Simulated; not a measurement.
# LiAlF4 (built on the sites of a database entry of RbAlF4): a soft mode frozen in

Which phase does LiAlF4 (built on the sites of a database entry of RbAlF4) fall into along its unstable mode, and how much energy does it gain?

Program: an electronic-structure code. Level of theory: DFT PBEsol, scalar-relativistic, plane waves, PAW. Results are calculated unless marked as measured.

Most raw output is cut from this account.

The structure was built from a prototype and need not be the compound's stable phase.

### Step 1. Set-up

Symmetry: P4/mmm, No. 123, tetragonal system. Conventional cell: a = 3.566 Å, b = 3.566 Å, c = 6.060 Å, α = 90.00°, β = 90.00°, γ = 90.00°. Nearest to Li lie 8 F at 2.81 Å. Nearest to Al lie 6 F at 1.78 to 1.79 Å. Nearest to F lie 2 Al at 1.78 Å. F has 1 Al at 1.79 Å nearest. Farther neighbours and most contacts between anions are not listed.

### Step 2. Phonons on a q mesh

The cell comes from relaxations at this level that are not shown. The mesh has a single point along some directions, so zone-edge points there are not solved. Linear response on a 2×2×1 q mesh gives force constants as far as a supercell of that size would, and the tensors from the zone-centre run are typed in so that the long-range dipole term is interpolated apart.

Input file input.yaml:

```yaml
crystal:
  lattice:
    - [3.5663032145, 0.0, 0.0]
    - [0.0, 3.5663032145, 0.0]
    - [0.0, 0.0, 6.060049296]
  atoms:
    - { symbol: Li, position: [0.5, 0.5, 0.5] }
    - { symbol: Al, position: [0.0, 0.0, 0.0] }
    - { symbol: F, position: [0.5, 0.0, 0.0] }
    - { symbol: F, position: [0.0, 0.5, 0.0] }
    - { symbol: F, position: [0.0, 0.0, 0.2953455764] }
    - { symbol: F, position: [0.0, 0.0, 0.7046544236] }
kpoints:
  mp_grid: { grid: [6, 6, 4] }
hamiltonian:
  xc: pbesol
scf:
  occupations: { method: fixed }
output:
  eigenvalues: true
phonons:
  method: dfpt
  qmesh: [2, 2, 1]
  temperatures: { t_max: 1000, t_step: 50 }
  qpath:
    path:
      - [[0.0, 0.0, 0.0], [0.0, 0.5, 0.0], [0.5, 0.5, 0.0], [0.0, 0.0, 0.0], [0.0, 0.0, 0.5], [0.0, 0.5, 0.5], [0.5, 0.5, 0.5], [0.0, 0.0, 0.5]]
      - [[0.0, 0.5, 0.0], [0.0, 0.5, 0.5]]
      - [[0.5, 0.5, 0.0], [0.5, 0.5, 0.5]]
    npoints: 10
  non_analytic_term:
    high_frequency_dielectric_tensor: [[1.9023, 0.0, 0.0], [0.0, 1.9023, 0.0], [0.0, 0.0, 1.8479]]
    born_effective_charges:
      - { species: Li, tensor: [[1.1816, 0.0, 0.0], [0.0, 1.1816, 0.0], [0.0, 0.0, 1.2351]] }
      - { species: Al, tensor: [[2.9142, 0.0, 0.0], [0.0, 2.9142, 0.0], [0.0, 0.0, 2.5798]] }
      - { species: F, tensor: [[-1.6471, 0.0, 0.0], [0.0, -0.6832, 0.0], [0.0, 0.0, -0.683]] }
      - { species: F, tensor: [[-0.6832, 0.0, 0.0], [0.0, -1.6471, 0.0], [0.0, 0.0, -0.683]] }
      - { species: F, tensor: [[-0.8827, 0.0, 0.0], [0.0, -0.8827, 0.0], [0.0, 0.0, -1.2244]] }
      - { species: F, tensor: [[-0.8827, 0.0, 0.0], [0.0, -0.8827, 0.0], [0.0, 0.0, -1.2244]] }
    source: "zone-centre run at this cell"
```

On the command line:

```
$ dft run input.yaml --threads 8 --pin off --max-ram 14336MiB --backend cpu --events-out ev --progress --plain --runs-dir out
```

Wall time 36 s (8 threads of Arm Neoverse V1, shared host); peak memory 0.61 GiB; 4.4 min of CPU time.

A gap read on the k-mesh alone can miss the band edges.

Numbers from this step:

- gap on the k-mesh: 5.781 eV
- volume per atom: 12.85 Å³
- sum-rule residual before enforcement: 0.01194 eV/Å²
- point group: 4/mmm
- highest optical mode at the zone centre (no LO-TO term): 706.4 cm⁻¹
- lowest optical zone-centre mode: -247.0 cm⁻¹
- lowest mode on the q mesh (acoustic modes at Γ apart): -247.0 cm⁻¹
- highest frequency at a solved wavevector (no LO-TO term at Γ): 713.9 cm⁻¹

Frequencies (cm⁻¹) solved at each irreducible wavevector; negative means imaginary. Frequencies by wavevector, by row:

```csv
q in reciprocal lattice units,star,mode 1,mode 2,mode 3,mode 4,mode 16,mode 17,mode 18
0 0 0,1,-247,-247,-51.8,0,614.2,706.4,706.4
0 -0.5 0,2,-237.6,-198.1,44.4,60,612.9,668.9,702.5
-0.5 -0.5 0,1,-198.3,-198.3,-134.9,-127.6,585,587.6,713.9
```

Symmetry leaves 3 wavevectors to solve. The lowest mode among them, the acoustic zeros apart, lies at Γ and is imaginary, 247.0i cm⁻¹, so the energy falls along it.

### Step 3. The mode frozen in, largest atomic shift 0 Å

The mode followed lies at q = (0, -0.5, 0) with frequency 237.5i cm⁻¹, one of the unstable modes though not the softest. At small amplitude the distorted cell has space group no. 51 by a symmetry search on the positions. The undistorted cell that holds it gives the zero of energy on the same k mesh.

System of this step: LiAlF4 (built on the sites of a database entry of RbAlF4). The structure is tetragonal, space group P4/mmm (No. 123). Conventional cell: a = 3.566 Å, b = 3.566 Å, c = 6.060 Å, α = 90.00°, β = 90.00°, γ = 90.00°. Li has 8 F at 2.81 Å nearest. Nearest to Al lie 6 F at 1.78 to 1.79 Å. Nearest to F lie 2 Al at 1.78 Å. Nearest to F lie 1 Al at 1.79 Å. Farther neighbours and most contacts between anions are not listed.

Input file input.yaml:

```yaml
crystal:
  lattice:
    - [-3.5663032145, 0.0, 0.0]
    - [0.0, 0.0, -6.060049296]
    - [0.0, -7.132606429, 0.0]
  atoms:
    - { symbol: Li, position: [0.5, 0.5, 0.25] }
    - { symbol: Li, position: [0.5, 0.5, 0.75] }
    - { symbol: Al, position: [0.0, 0.0, 0.5] }
    - { symbol: Al, position: [0.0, 0.0, 1.0] }
    - { symbol: F, position: [0.5, 1.0, 0.5] }
    - { symbol: F, position: [0.5, 1.0, 1.0] }
    - { symbol: F, position: [0.0, 1.0, 0.25] }
    - { symbol: F, position: [0.0, 1.0, 0.75] }
    - { symbol: F, position: [0.0, 0.7046544236, 0.0] }
    - { symbol: F, position: [0.0, 0.7046544236, 0.5] }
    - { symbol: F, position: [1.0, 0.2953455764, 0.0] }
    - { symbol: F, position: [1.0, 0.2953455764, 0.5] }
kpoints:
  mp_grid: { grid: [6, 4, 4] }
hamiltonian:
  xc: pbesol
scf:
  occupations: { method: gaussian, width: 0.02 }
output:
  forces: true
  stress: true
  eigenvalues: true
```

The job ended after 2 s (8 threads; peak memory 0.7 GiB).

This step gave:

```
pressure                         : 0.006149 GPa
energy from the undistorted cell : 0 meV/atom
```

At this level the gap is 5.78 eV on the k-mesh of the self-consistent run, which can miss the band edges.

### Step 4. The mode frozen in, largest atomic shift 0.6 Å

The atoms are moved along the unstable eigenvector, the largest shift by 0.6 Å, with the cell fixed.

Changes to input.yaml since step 3:

```diff
@@ -6,4 +6,4 @@
   atoms:
-    - { symbol: Li, position: [0.5, 0.5, 0.25] }
-    - { symbol: Li, position: [0.5, 0.5, 0.75] }
+    - { symbol: Li, position: [0.6682414433, 0.5, 0.25] }
+    - { symbol: Li, position: [0.3317585567, 0.5, 0.75] }
     - { symbol: Al, position: [0.0, 0.0, 0.5] }
@@ -12,4 +12,4 @@
     - { symbol: F, position: [0.5, 1.0, 1.0] }
-    - { symbol: F, position: [0.0, 1.0, 0.25] }
-    - { symbol: F, position: [0.0, 1.0, 0.75] }
+    - { symbol: F, position: [-0.0021559958, 1.0, 0.25] }
+    - { symbol: F, position: [0.0021559958, 1.0, 0.75] }
     - { symbol: F, position: [0.0, 0.7046544236, 0.0] }
```

Elapsed: 2 s, on 8 threads; peak memory 0.7 GiB.

Numbers from this step:

```yaml
pressure: 0.1398 GPa
gap_on_the_k_mesh: 5.936 eV
energy_from_the_undistorted_cell: -38.12 meV/atom
```

The energy, extrapolated to zero smearing, is -38.12 meV/atom against the undistorted cell.

The run ends at a pressure of 0.14 GPa, with forces up to 0.67 eV/Å.

### Step 5. Energy along the mode, all amplitudes (two of the runs are shown above)

An imaginary frequency means negative curvature, so the energy should fall and then rise again as anharmonic terms take over.

This step gave:

```yaml
depth_at_the_lowest_point_sampled: 38.12 meV/atom
largest_atomic_shift_at_that_point: 0.6 Å
```

Table of energy from the parent by largest atomic shift:

```csv
largest atomic shift (Å),energy from the parent (meV/atom)
0.000,0
0.040,-0.192
0.080,-0.767
0.140,-2.34
0.220,-5.71
0.320,-11.9
0.450,-22.7
0.600,-38.1
```

Displacement at unit largest shift by atom:

```csv
atom,x (Å),y (Å),z (Å),size
Li1,-1.00,0.00,0.00,1.00
Li2,1.00,0.00,0.00,1.00
Al3,0.00,0.00,0.00,0.00
Al4,0.00,0.00,0.00,0.00
F5,0.00,0.00,0.00,0.00
F6,0.00,0.00,0.00,0.00
F7,0.01,0.00,0.00,0.01
F8,-0.01,0.00,0.00,0.01
F9,0.00,0.00,0.00,0.00
F10,0.00,0.00,0.00,0.00
F11,0.00,0.00,0.00,0.00
F12,0.00,0.00,0.00,0.00
```

The lowest of the steps tried is the last one, at 0.6 Å, 38.1 meV/atom below the parent; the bottom of the well need not coincide with a step.

### Step 6. Relaxing from the distorted cell

Starting from the lowest point found, all atoms and the cell are let go, so that strain and other modes of the same symmetry can join in.

Changes to input.yaml since step 4:

```diff
@@ -23,3 +23,3 @@
 scf:
-  occupations: { method: gaussian, width: 0.02 }
+  occupations: { method: fixed }
 output:
@@ -28 +28,10 @@
   eigenvalues: true
+  write_density: true
+  write_potential: true
+  elf: true
+  volumetric_format: npy
+relax:
+  adjacent_minimum: "off"
+  f_tol: 0.002
+  max_steps: 120
+  cell: { stress_tol: 0.03 }
```

Wall time 38 s (8 threads); peak memory 0.75 GiB.

Step by step:

```csv
step,energy less that of the first step (eV),largest force component (eV/Å),pressure (GPa),volume (Å³)
1,0.0000,0.6670,0.14,154.15
2,-0.2775,0.7241,-0.05,154.85
3,-0.5655,0.6886,-0.19,155.35
4,-0.8626,0.5895,0.05,154.25
5,-1.0657,0.4177,0.20,155.00
6,-1.1950,0.2117,-0.17,155.51
7,-1.2395,0.0207,0.08,155.18
8,-1.2391,0.0199,-0.08,155.36
9,-1.2395,0.0006,0.00,155.28
10*,-1.2507,0.0005,0.13,155.28
11,-1.2502,0.0007,0.03,155.55
12,-1.2500,0.0009,0.01,155.59
13*,-1.2514,0.0008,0.01,155.59
14,-1.2513,0.0001,0.00,155.62
15*,-1.2514,0.0001,0.00,155.62
```

Relaxation steps marked * repeat the geometry before them on a plane-wave basis chosen anew for their cell, so energy and pressure can jump there.

The run keeps the 8 symmetry operations that it works with, so distortions that break them were not tested.

```csv
cell as run,before,after,change
a (Å),3.566,3.675,+3.1 %
b (Å),6.060,6.032,-0.5 %
c (Å),7.133,7.020,-1.6 %
volume (Å³/atom),12.85,12.97,+1.0 %
```

The atoms that moved most (Å, as changes of fractional coordinates times the final cell):

```csv
atom,dx,dy,dz,length
Li1,-1.219,0.000,0.000,1.219
Li2,1.219,0.000,0.000,1.219
F9,0.000,0.000,0.013,0.013
F10,0.000,0.000,0.013,0.013
F11,0.000,0.000,-0.013,0.013
F12,0.000,0.000,-0.013,0.013
F8,0.008,0.000,0.000,0.008
F7,-0.008,0.000,0.000,0.008
```

Final coordinates:

```xyz
12
Lattice="-3.6752 0.0000 0.0000 0.0000 0.0000 -6.0323 0.0000 -7.0196 0.0000" Properties=species:S:1:pos:R:3 pbc="T T T"
Li   -3.6752   -1.7549   -3.0161
Li    0.0000   -5.2647   -3.0161
Al    0.0000   -3.5098    0.0000
Al    0.0000   -7.0196    0.0000
F    -1.8376   -3.5098   -6.0323
F    -1.8376   -7.0196   -6.0323
F     0.0000   -1.7549   -6.0323
F     0.0000   -5.2647   -6.0323
F     0.0000    0.0000   -4.2381
F     0.0000   -3.5098   -4.2381
F    -3.6752    0.0000   -1.7941
F    -3.6752   -3.5098   -1.7941
```

Numbers from this step:

- pressure: 8.22e-4 GPa
- gap on the k-mesh: 6.463 eV
- volume per atom: 12.97 Å³

Electrostatic potential energy in the bc plane at fractional x = 0.000, with atoms of Li and Al and F within 0.2 Å of it. With pseudopotentials it is smooth inside the atoms' cores, unlike the true potential.

Values in eV, 10 rows by 16 columns, each cell a mean:
```
 -9 -12  -6  -8 -25 -24  -6   5   6   3 -16 -27 -18  -3 -11 -11
-24  -9   3   6   6   4   0  -8 -11  -4   3   5   6   5   0 -18
-42 -27   3   7   6   3  -7 -25 -31 -17   0   5   6   6  -8 -38
-17  -7   2   5   3   2   3  -1  -3   1   3   2   4   4  -1 -13
 -6 -12  -8 -16 -35 -35 -13   6   6   0 -27 -37 -29  -7 -13  -9
 -9 -12  -6  -8 -25 -24  -6   5   6   3 -16 -27 -18  -3 -11 -11
-24  -9   3   6   6   4   0  -8 -11  -4   3   5   6   5   0 -18
-42 -27   3   7   6   3  -7 -25 -31 -17   0   5   6   6  -8 -38
-17  -7   2   5   3   2   3  -1  -3   1   3   2   4   4  -1 -13
 -6 -12  -8 -16 -35 -35 -13   6   6   0 -27 -37 -29  -7 -13  -9
```
Columns run along b (6.0 Å; values clipped at the 3rd and 97th percentile), rows up along c (7.0 Å). Atoms in or near the plane, at fractional coordinates: Li at (0.50, 0.25), Li at (0.50, 0.75), Al at (0.00, 0.50), Al at (0.00, 0.00), F at (0.00, 0.25), F at (0.00, 0.75), F at (0.70, 0.00), F at (0.70, 0.50), F at (0.30, 0.00), F at (0.30, 0.50).

Valence density in the bc plane at fractional x = 0.000, with atoms of Li and Al and F within 0.2 Å of it. It is the smooth field of the valence electrons, not physical close to the nuclei.

Ten even steps from '_' (0 e/Å³) to '@' (12 e/Å³), each cell a mean:
```
______..==##::______..++**::______
__________..__________....________
..________________________________
++::____________::..____________--
@@==__________..++==__________..##
++::____________::..____________--
..________________________________
________....__________....________
______..==##--______..++**::______
______..**@@==______..##@@--______
________::--..________::--..______
__________________________________
::..____________________________..
%%--__________..==--__________..**
%%--__________..==--__________..++
::..____________________________..
__________________________________
________::--..________::--..______
______..**@@==______..##@@--______
```
Columns run along b (6.0 Å), rows up along c (7.0 Å). Atoms in or near the plane, at fractional coordinates: Li at (0.50, 0.25), Li at (0.50, 0.75), Al at (0.00, 0.50), Al at (0.00, 0.00), F at (0.00, 0.25), F at (0.00, 0.75), F at (0.70, 0.00), F at (0.70, 0.50), F at (0.30, 0.00), F at (0.30, 0.50).

ELF in the bc plane at fractional x = 0.000, with atoms of Li and Al and F within 0.2 Å of it. It is the smooth field of the valence electrons, not physical close to the nuclei.

Ten even steps from '_' (0.09 × 1e-1) to '@' (10.00 × 1e-1), each cell a mean:
```
____==####**##**..::####**##**::__
::....==######==__..**####**--..::
##++::..--++--______..====..__--##
####++..______--##**..______::####
++##**::______##@@@@--______==##**
####++..______--##**..______::**##
##++::..--++--______..++==::__--##
::....==######==__..**####**--..::
____==####**##**..::####**##**::__
____++##**++##**..--##**++####::__
____::**####%%++__::##%%####++..__
**--..::++##**::____==****==..::++
####--__..::....--::__::::__..++##
++##**..______**@@@@::______--####
++##**..______**@@%%::______--####
####--__..::....--::__::::__..++##
++--..::++##**::____==##**==....++
____--**####%%++__::##%%####++..__
____++##**++##**..--##**++####::__
```
Columns run along b (6.0 Å), rows up along c (7.0 Å). Atoms in or near the plane, at fractional coordinates: Li at (0.50, 0.25), Li at (0.50, 0.75), Al at (0.00, 0.50), Al at (0.00, 0.00), F at (0.00, 0.25), F at (0.00, 0.75), F at (0.70, 0.00), F at (0.70, 0.50), F at (0.30, 0.00), F at (0.30, 0.50).

The distorted start has space group Pmma; the relaxation ends in Pmmm.

### Step 7. The new phase in its own primitive cell

The relaxed structure is symmetrised, reduced to its primitive cell and relaxed tightly, as its phonons need.

System of this step: LiAlF4 (built on the sites of a database entry of RbAlF4). It takes space group Pmmm (No. 47, orthorhombic). Conventional cell: a = 3.510 Å, b = 3.675 Å, c = 6.032 Å, α = 90.00°, β = 90.00°, γ = 90.00°. Li has 4 F at 2.14 Å nearest. Al has 6 F at 1.75 to 1.84 Å nearest. Nearest to F lie 2 Al at 1.84 Å. Nearest to F lie 2 Al at 1.75 Å. Nearest to F lie 1 Al at 1.79 Å and 2 Li at 2.14 Å. Farther neighbours and most contacts between anions are not listed.

Input file input.yaml:

```yaml
crystal:
  lattice:
    - [3.509819937, 0.0, 0.0]
    - [0.0, 3.6751665264, 0.0]
    - [0.0, 0.0, 6.0322584464]
  atoms:
    - { symbol: Li, position: [0.5, 0.0, 0.5] }
    - { symbol: Al, position: [0.0, 0.0, 0.0] }
    - { symbol: F, position: [0.0, 0.5, 0.0] }
    - { symbol: F, position: [0.5, 0.0, 0.0] }
    - { symbol: F, position: [0.0, 0.0, 0.2974246956] }
    - { symbol: F, position: [0.0, 0.0, 0.7025753044] }
kpoints:
  mp_grid: { grid: [6, 6, 4] }
hamiltonian:
  xc: pbesol
scf:
  occupations: { method: fixed }
output:
  forces: true
  stress: true
  eigenvalues: true
relax:
  adjacent_minimum: "off"
  f_tol: 0.001
  max_steps: 60
  cell: { stress_tol: 0.01 }
```

The job ended after 1.9 s (8 threads; peak memory 0.45 GiB).

Little changed from the start: no atom moved by 0.005 Å and no cell edge by 0.1 %.

Numbers from this step:

```
pressure           : 0.001075 GPa
direct gap on mesh : 7.078 eV
```

The largest force component left is 0.043 meV/Å and the pressure is 0.001 GPa, within the tolerances set. The cell now holds 12.97 Å³/atom.

(Part 1 of 2 ends here.)

[Logs are printed without paths, hosts, clocks, repeated set-up lines and the standing remarks that a program may print on its own settings, such as how far it seeks lower states.]

[Hosts, paths, dates, database ids (printed as entryN), source tags and the programs' standing remarks are cut or masked in the printed files.]
